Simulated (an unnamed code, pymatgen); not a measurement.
# Zn₂Fe: diffraction from a script

Wanted: positions, intensities and indices of the lines of Zn2Fe. The structure is made up (other elements in a known structure type) and was relaxed with DFT (PBE) in that symmetry; it need not be stable.

Library: pymatgen 2026.9.24; kinematic powder X-ray diffraction, neutral independent atoms without anomalous dispersion, Lorentz-polarisation factor of an unpolarised beam without monochromator.

## Run 1: X-rays of λ = 0.6887 Å

File sample.cif:

```cif
data_sample
_cell_length_a 5.80681
_cell_length_b 5.80681
_cell_length_c 5.80681
_cell_angle_alpha 90.0000
_cell_angle_beta 90.0000
_cell_angle_gamma 90.0000
_space_group_name_H-M_alt 'P 1'
_space_group_IT_number 1
loop_
_space_group_symop_operation_xyz
  'x,y,z'
loop_
_atom_site_label
_atom_site_type_symbol
_atom_site_fract_x
_atom_site_fract_y
_atom_site_fract_z
_atom_site_occupancy
  Zn1 Zn 0.250000 0.750000 0.750000 1
  Zn2 Zn 0.250000 0.250000 0.750000 1
  Zn3 Zn 0.250000 0.250000 0.250000 1
  Zn4 Zn 0.250000 0.750000 0.250000 1
  Zn5 Zn 0.750000 0.750000 0.250000 1
  Zn6 Zn 0.750000 0.250000 0.250000 1
  Zn7 Zn 0.750000 0.250000 0.750000 1
  Zn8 Zn 0.750000 0.750000 0.750000 1
  Fe1 Fe 0.000000 0.000000 0.000000 1
  Fe2 Fe 0.000000 0.500000 0.500000 1
  Fe3 Fe 0.500000 0.000000 0.500000 1
  Fe4 Fe 0.500000 0.500000 0.000000 1
```

Contents of run.py:

```python
from pymatgen.analysis.diffraction.xrd import XRDCalculator
from pymatgen.core import Structure

s = Structure.from_file("sample.cif")
print(s.composition.formula, "|", len(s), "sites | density %.3f g/cm^3" % s.density)
calc = XRDCalculator(wavelength=0.6887)
pat = calc.get_pattern(s, two_theta_range=(2, 30))
print("2theta      d       I   hkl x multiplicity")
for tt, d, i, hkls in zip(pat.x, pat.d_hkls, pat.y, pat.hkls):
    if i >= 1:
        print("%7.3f %7.4f %7.2f  " % (tt, d, i) + " ".join("(" + " ".join(map(str, h["hkl"])) + ")x%d" % h["multiplicity"] for h in hkls))
```

```console
$ python run.py
```

```text
Zn8 Fe4 | 12 sites | density 6.332 g/cm^3
2theta      d       I   hkl x multiplicity
 11.791  3.3526   21.33  (1 1 1)x8
 13.623  2.9034   21.85  (2 0 0)x6
 19.312  2.0530  100.00  (2 2 0)x12
 22.686  1.7508   10.30  (3 1 1)x24
 23.709  1.6763    6.51  (2 2 2)x8
 27.443  1.4517   16.93  (4 0 0)x6
 29.961  1.3322    4.11  (3 3 1)x24
```

Run time: 1.1 s on 4 threads of AMD EPYC 9R14 (Zen 4) (shared host), peak memory 0.19 GiB.

7 lines are printed; the strongest is 220 at 19.31° (d = 2.053 Å).

## Run 2: X-rays of λ = 0.6887 Å, another structure (FeCu2, I4/mmm)

Changes to run.py:

```diff
@@ -2 +2 @@
-from pymatgen.core import Structure
+from pymatgen.core import Lattice, Structure
@@ -4 +4,5 @@
-s = Structure.from_file("sample.cif")
+s = Structure.from_spacegroup(
+    "I4/mmm", Lattice.tetragonal(2.53965, 11.1006),
+    ["Cu", "Fe"],
+    [[0.5, 0.5, 0.16669],
+     [0, 0, 0]], tol=1e-3)
```

```console
$ python run.py
```

```text
Fe2 Cu4 | 6 sites | density 8.486 g/cm^3
2theta      d       I   hkl x multiplicity
 18.931  2.0939  100.00  (1 0 3)x8
 21.453  1.8501   17.26  (0 0 6)x2
 22.110  1.7958   31.48  (1 1 0)x4
```

Run time: 1.1 s on 4 threads of AMD EPYC 9R14 (Zen 4), on a shared host, peak memory 0.19 GiB.

3 lines are printed; the strongest is 103 at 18.93° (d = 2.094 Å).

**Reading.** The cell of run 1 is cubic, Fm-3m. All indices obey h, k, l all odd or all even, so the lattice is face-centred (F). The space group sets no further condition on zones or rows. Absences alone leave F23, Fm-3, F432, F-43m and Fm-3m; intensities must choose among them.

[Logs are printed without paths, hosts, clocks, repeated set-up lines and the standing remarks that a program may print on its own settings, such as how far it seeks lower states.]

[A formula made up here can match a known compound.]
